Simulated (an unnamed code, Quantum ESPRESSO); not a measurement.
# Band edges of honeycomb BeS, 1 layer under strain, part 2 of 3

How do the band edges of honeycomb BeS, 1 layer move against the vacuum when the sheet is stretched?

Quantum ESPRESSO 7.5; plane-wave DFT, PBE, GBRV ultrasoft pseudopotentials; geometry by the unnamed code with PAW datasets.

So far: Set-up; Relaxation with the unnamed code.

**3. Running the series**

Under ESM bc1 levels count from the vacuum, or from the mean of the two vacuum levels where the sheet has a dipole, so band edges at unlike strains can be compared.

Level of this step: plane-wave DFT, PBE, GBRV ultrasoft pseudopotentials (Quantum ESPRESSO 7.5).

Input file run.py:

```python
import json
import numpy as np
from ase import Atoms
from ase.calculators.espresso import Espresso, EspressoProfile

profile = EspressoProfile(command='mpirun -n 2 pw.x -nk 2', pseudo_dir='../pseudo')
pseudopotentials = {'Be': 'be_pbe_v1.4.uspp.F.UPF', 'S': 's_pbe_v1.4.uspp.F.UPF'}
system = {'ecutwfc': 40, 'ecutrho': 200, 'occupations': 'smearing', 'smearing': 'fd', 'degauss': 0.002}


def calculator(name, kpts, **extra):
    data = dict(control=dict(tprnfor=True, verbosity='high', disk_io='none'),
                system=system | extra,
                electrons=dict(conv_thr=1e-09, mixing_beta=0.4, mixing_mode='plain',
                               electron_maxstep=100))
    return Espresso(profile=profile, directory=name, pseudopotentials=pseudopotentials, kpts=kpts, input_data=data)


def centre(atoms):
    z = atoms.positions[:, 2]
    atoms.positions[:, 2] -= (z.max() + z.min()) / 2  # ESM wants the slab about z = 0
    return atoms

sheet = Atoms(
    ['S', 'Be'],
    scaled_positions=[
        [0.6666666667, 0.3333333333, 0.4999998733],
        [0.3333333333, 0.6666666667, 0.5000001267]],
    cell=[
        [3.454354386235, 0.000000000000, 0.000000000000],
        [-1.727177193117, 2.991558652153, 0.000000000000],
        [0.000000000000, 0.000000000000, 15.000000000000]],
    pbc=True)

rows = []
for strain in [-0.03, -0.015, 0.0, 0.015, 0.03]:
    atoms = sheet.copy()
    atoms.set_cell(sheet.cell.array * [[1 + strain], [1 + strain], [1]], scale_atoms=True)
    atoms = centre(atoms)
    atoms.calc = calculator(f's{strain:+.3f}', (12, 12, 1), assume_isolated='esm', esm_bc='bc1', nbnd=9)
    energy = atoms.get_potential_energy()
    levels = np.array([atoms.calc.get_eigenvalues(kpt=i) for i in range(len(atoms.calc.get_ibz_k_points()))])
    top, bottom = levels[:, 4].max(), levels[:, 5].min()
    direct = (levels[:, 5] - levels[:, 4]).min()
    rows.append([strain, energy, top, bottom, direct])
    print(f'strain {strain:+.3f}: E = {energy:.5f} eV, valence top {top:.3f}, conduction bottom {bottom:.3f}, '
          f'gap {bottom - top:.3f}, least direct gap {direct:.3f} eV')

x, energy, top, bottom, direct = np.array(rows).T
area = np.linalg.norm(np.cross(*sheet.cell[:2]))
stiffness = np.polyfit(x, energy, 2)[0] / area * 16.0218  # C11 + C12, heights clamped
print(f'valence and conduction edges move by {np.polyfit(x, top, 1)[0]:.2f} and {np.polyfit(x, bottom, 1)[0]:.2f} eV per unit biaxial strain')
print(f'C11 + C12 with clamped heights: {stiffness:.1f} N/m')
json.dump(dict(rows=rows, stiffness=stiffness), open('result.json', 'w'))
```

Command:

```bash
$ OMP_NUM_THREADS=1 python run.py
```

The program printed:

```text
strain -0.030: E = -713.83935 eV, valence top -6.409, conduction bottom -1.944, gap 4.464, least direct gap 4.638 eV
strain -0.015: E = -713.89329 eV, valence top -6.418, conduction bottom -1.944, gap 4.474, least direct gap 4.626 eV
strain +0.000: E = -713.91110 eV, valence top -6.424, conduction bottom -1.947, gap 4.477, least direct gap 4.609 eV
strain +0.015: E = -713.89691 eV, valence top -6.426, conduction bottom -1.953, gap 4.473, least direct gap 4.587 eV
strain +0.030: E = -713.85412 eV, valence top -6.425, conduction bottom -1.962, gap 4.463, least direct gap 4.559 eV
valence and conduction edges move by -0.27 and -0.29 eV per unit biaxial strain
C11 + C12 with clamped heights: 111.0 N/m
```

The input that ASE wrote for the first run, and its log:

```
&CONTROL
   verbosity        = 'high'
   tprnfor          = .true.
   disk_io          = 'none'
   pseudo_dir       = '../pseudo'
/
&SYSTEM
   nbnd             = 9
   ecutwfc          = 40
   ecutrho          = 200
   occupations      = 'smearing'
   degauss          = 0.002
   smearing         = 'fd'
   assume_isolated  = 'esm'
   esm_bc           = 'bc1'
   ntyp             = 2
   nat              = 2
   ibrav            = 0
/
&ELECTRONS
   electron_maxstep = 100
   conv_thr         = 1e-09
   mixing_mode      = 'plain'
   mixing_beta      = 0.4
/
&IONS
/
&CELL
/
&FCP
/
&RISM
/
ATOMIC_SPECIES
S 32.06 s_pbe_v1.4.uspp.F.UPF
Be 9.0121831 be_pbe_v1.4.uspp.F.UPF

K_POINTS automatic
12 12 1  0 0 0

CELL_PARAMETERS angstrom
3.35072375464795 0.00000000000000 0.00000000000000
-1.67536187732349 2.90181189258841 0.00000000000000
0.00000000000000 0.00000000000000 15.00000000000000

ATOMIC_POSITIONS angstrom
S 1.6753618775 0.9672706308 -0.0000019005  
Be -0.0000000002 1.9345412618 0.0000019005
```

```text
Program PWSCF v.7.5 starts
[citation notice left out]

     Parallel version (MPI & OpenMP), running on       2 processor cores
     Number of MPI processes:                 2
     Threads/MPI process:                     1

     MPI processes distributed on     1 nodes
[... 1 line left out ...]

Warning: card &CELL ignored
Warning: card &FCP ignored
Warning: card &RISM ignored

     Current dimensions of program PWSCF are:
     Max number of different atomic species (ntypx) = 10
     Max number of k-points (npk) =  40000
     Max angular momentum in pseudopotentials (lmaxx) =  4
     Message from routine setup:
     using ibrav=0 with symmetry is DISCOURAGED, use correct ibrav instead

     K-points division:     npool     =       2
     Subspace diagonalization in iterative solution of the eigenvalue problem:
     a serial algorithm will be used

     G-vector sticks info
     --------------------
     sticks:   dense  smooth     PW     G-vecs:    dense   smooth      PW
     Sum         559     439    139                47029    33673    5625

     Using Slab Decomposition

     bravais-lattice index     =            0
     lattice parameter (alat)  =       6.3320  a.u.
     unit-cell volume          =     984.2281 (a.u.)^3
     number of atoms/cell      =            2
     number of atomic types    =            2
     number of electrons       =        10.00
     number of Kohn-Sham states=            9
     kinetic-energy cutoff     =      40.0000  Ry
     charge density cutoff     =     200.0000  Ry
     scf convergence threshold =      1.0E-09
     mixing beta               =       0.4000
     number of iterations used =            8  plain     mixing
     Exchange-correlation=  SLA  PW   PBX  PBC
                           (   1   4   3   4   0   0   0)

     Effective Screening Medium Method
     =================================
     Boundary Conditions: Vacuum-Slab-Vacuum
     total charge in unit cell        =   0.0000
     grid points for fit at edges     =        4

[... 10 lines left out ...]
     PseudoPot. # 1 for S  read from file:
     ../pseudo/s_pbe_v1.4.uspp.F.UPF
     Pseudo is Ultrasoft + core correction, Zval =  6.0
     Generated by new atomic code, or converted to UPF format
     Using radial grid of  907 points,  6 beta functions with:
                l(1) =   0
                l(2) =   0
                l(3) =   1
                l(4) =   1
                l(5) =   2
                l(6) =   2
     Q(r) pseudized with  8 coefficients,  rinner =    1.300   1.300   1.300
                                                       1.300   1.300

     PseudoPot. # 2 for Be read from file:
     ../pseudo/be_pbe_v1.4.uspp.F.UPF
     Pseudo is Ultrasoft, Zval =  4.0
     Generated by new atomic code, or converted to UPF format
     Using radial grid of  769 points,  6 beta functions with:
                l(1) =   0
                l(2) =   0
[... 425 lines left out ...]
------------------
[... 1 line left out ...]

     negative rho (up, down):  6.838E-05 0.000E+00

[... 1 line left out ...]

     total energy              =     -52.46622929 Ry
     estimated scf accuracy    <          2.1E-09 Ry

     iteration # 12     ecut=    40.00 Ry     beta= 0.40
[... 1 line left out ...]

[... 1 line left out ...]
------------------
[... 1 line left out ...]

     negative rho (up, down):  6.840E-05 0.000E+00

[... 1 line left out ...]

     End of self-consistent calculation

          k = 0.0000 0.0000 0.0000 (  4221 PWs)   bands (ev):

  -104.5376 -18.8492  -8.7270  -6.8646  -6.8646  -1.3235  -0.1323   0.3497
     0.3497

     occupation numbers
     1.0000   1.0000   1.0000   1.0000   1.0000   0.0000   0.0000   0.0000
     0.0000

[... 108 lines left out ...]

     the Fermi energy is    -2.9251 ev

!    total energy              =     -52.46622929 Ry
     estimated scf accuracy    <          5.6E-11 Ry
     smearing contrib. (-TS)   =       0.00000000 Ry
     internal energy E=F+TS    =     -52.46622929 Ry

     The total energy is F=E-TS. E is the sum of the following terms:
     one-electron contribution =      23.84530855 Ry
     hartree contribution      =     -16.43302367 Ry
     xc contribution           =     -13.58558486 Ry
     ewald contribution        =     -46.29292931 Ry

     convergence has been achieved in  12 iterations

     negative rho (up, down):  6.840E-05 0.000E+00

     Forces acting on atoms (cartesian axes, Ry/au):

     atom    1 type  1   force =     0.00000000    0.00000000    0.00000000
     atom    2 type  2   force =     0.00000000    0.00000000    0.00000000
     The non-local contrib.  to forces
     atom    1 type  1   force =     0.00000000    0.00000000    0.00000000
     atom    2 type  2   force =     0.00000000    0.00000000    0.00000000
     The ionic contribution  to forces
     atom    1 type  1   force =    -0.00000000    0.00000000   -0.00003144
     atom    2 type  2   force =     0.00000000   -0.00000000    0.00003144
     The local contribution  to forces
     atom    1 type  1   force =    -0.00000000    0.00000000    0.00005218
     atom    2 type  2   force =     0.00000001   -0.00000000   -0.00010417
     The core correction contribution to forces
     atom    1 type  1   force =     0.00000000   -0.00000000   -0.00000152
     atom    2 type  2   force =     0.00000000    0.00000000    0.00000000
     The Hubbard contrib.    to forces
     atom    1 type  1   force =     0.00000000    0.00000000    0.00000000
     atom    2 type  2   force =     0.00000000    0.00000000    0.00000000
     The SCF correction term to forces
     atom    1 type  1   force =     0.00000000   -0.00000000   -0.00000000
     atom    2 type  2   force =    -0.00000000    0.00000000    0.00000000

     Total force =     0.000000     Total SCF correction =     0.000000
     Message from routine punch:
     Nothing written, as per user request (disk_io='none')

[... 1 line left out ...]

[... 1 line left out ...]

[... 1 line left out ...]

[... 3 lines left out ...]

[... 1 line left out ...]

[... 2 lines left out ...]

[... 1 line left out ...]

[... 1 line left out ...]

=------------------------------------------------------------------------------=
   JOB DONE.
=------------------------------------------------------------------------------=
```

Read from the output:

* biaxial stiffness: 111.0 N/m

Band edge from the vacuum level against biaxial strain:

```csv
biaxial strain (%),valence top (eV),conduction bottom (eV)
-3.00,-6.41,-1.94
-1.50,-6.42,-1.94
0.00,-6.42,-1.95
1.50,-6.43,-1.95
3.00,-6.42,-1.96
```

Table of gap by biaxial strain:

```csv
biaxial strain (%),on the mesh (eV),least direct (eV)
-3.00,4.46,4.64
-1.50,4.47,4.63
0.00,4.48,4.61
1.50,4.47,4.59
3.00,4.46,4.56
```

The energy over the lowest by biaxial strain:

```csv
biaxial strain (%),energy over the lowest (meV)
-3.00,71.8
-1.50,17.8
0.00,0
1.50,14.2
3.00,57.0
```

**4. The script: PBE, PseudoDojo norm-conserving**

Level of this step: plane-wave DFT, PBE, PseudoDojo norm-conserving pseudopotentials (Quantum ESPRESSO 7.5).

run.py, as its differences from the input of step 3:

```diff
@@ -6,4 +6,4 @@
 profile = EspressoProfile(command='mpirun -n 2 pw.x -nk 2', pseudo_dir='../pseudo')
-pseudopotentials = {'Be': 'be_pbe_v1.4.uspp.F.UPF', 'S': 's_pbe_v1.4.uspp.F.UPF'}
-system = {'ecutwfc': 40, 'ecutrho': 200, 'occupations': 'smearing', 'smearing': 'fd', 'degauss': 0.002}
+pseudopotentials = {'Be': 'Be.dojo-sr-pbe-0.4.1-standard.upf', 'S': 'S.dojo-sr-pbe-0.4.1-standard.upf'}
+system = {'ecutwfc': 76, 'ecutrho': 304, 'occupations': 'smearing', 'smearing': 'fd', 'degauss': 0.002}
```

Command:

```bash
$ OMP_NUM_THREADS=1 python run.py
```

The program printed:

```text
strain -0.030: E = -681.70233 eV, valence top -6.409, conduction bottom -1.948, gap 4.461, least direct gap 4.633 eV
strain -0.015: E = -681.75701 eV, valence top -6.419, conduction bottom -1.950, gap 4.470, least direct gap 4.620 eV
strain +0.000: E = -681.77557 eV, valence top -6.424, conduction bottom -1.953, gap 4.471, least direct gap 4.602 eV
strain +0.015: E = -681.76190 eV, valence top -6.426, conduction bottom -1.959, gap 4.467, least direct gap 4.579 eV
strain +0.030: E = -681.71988 eV, valence top -6.425, conduction bottom -1.969, gap 4.456, least direct gap 4.551 eV
valence and conduction edges move by -0.25 and -0.33 eV per unit biaxial strain
C11 + C12 with clamped heights: 111.1 N/m
```

This step gave:

```
biaxial stiffness : 111.1 N/m
```

The band edge from the vacuum level by biaxial strain:

```csv
biaxial strain (%),valence top (eV),conduction bottom (eV)
-3.00,-6.41,-1.95
-1.50,-6.42,-1.95
0.00,-6.42,-1.95
1.50,-6.43,-1.96
3.00,-6.42,-1.97
```

Table of gap by biaxial strain:

```csv
biaxial strain (%),on the mesh (eV),least direct (eV)
-3.00,4.46,4.63
-1.50,4.47,4.62
0.00,4.47,4.60
1.50,4.47,4.58
3.00,4.46,4.55
```

Energy over the lowest against biaxial strain:

```csv
biaxial strain (%),energy over the lowest (meV)
-3.00,73.2
-1.50,18.6
0.00,0
1.50,13.7
3.00,55.7
```

(Continued in part 3 of 3.)

[Logs are printed without paths, hosts, clocks, repeated set-up lines and the standing remarks that a program may print on its own settings, such as how far it seeks lower states.]

[Hosts, paths, dates, database ids (printed as entryN), source tags and the programs' standing remarks are cut or masked in the printed files.]

[Maps of the electrostatic potential energy from the unnamed code leave out the sawtooth potential of an applied field or a dipole correction, so their vacuum need not be flat; planar profiles and work functions include it.]
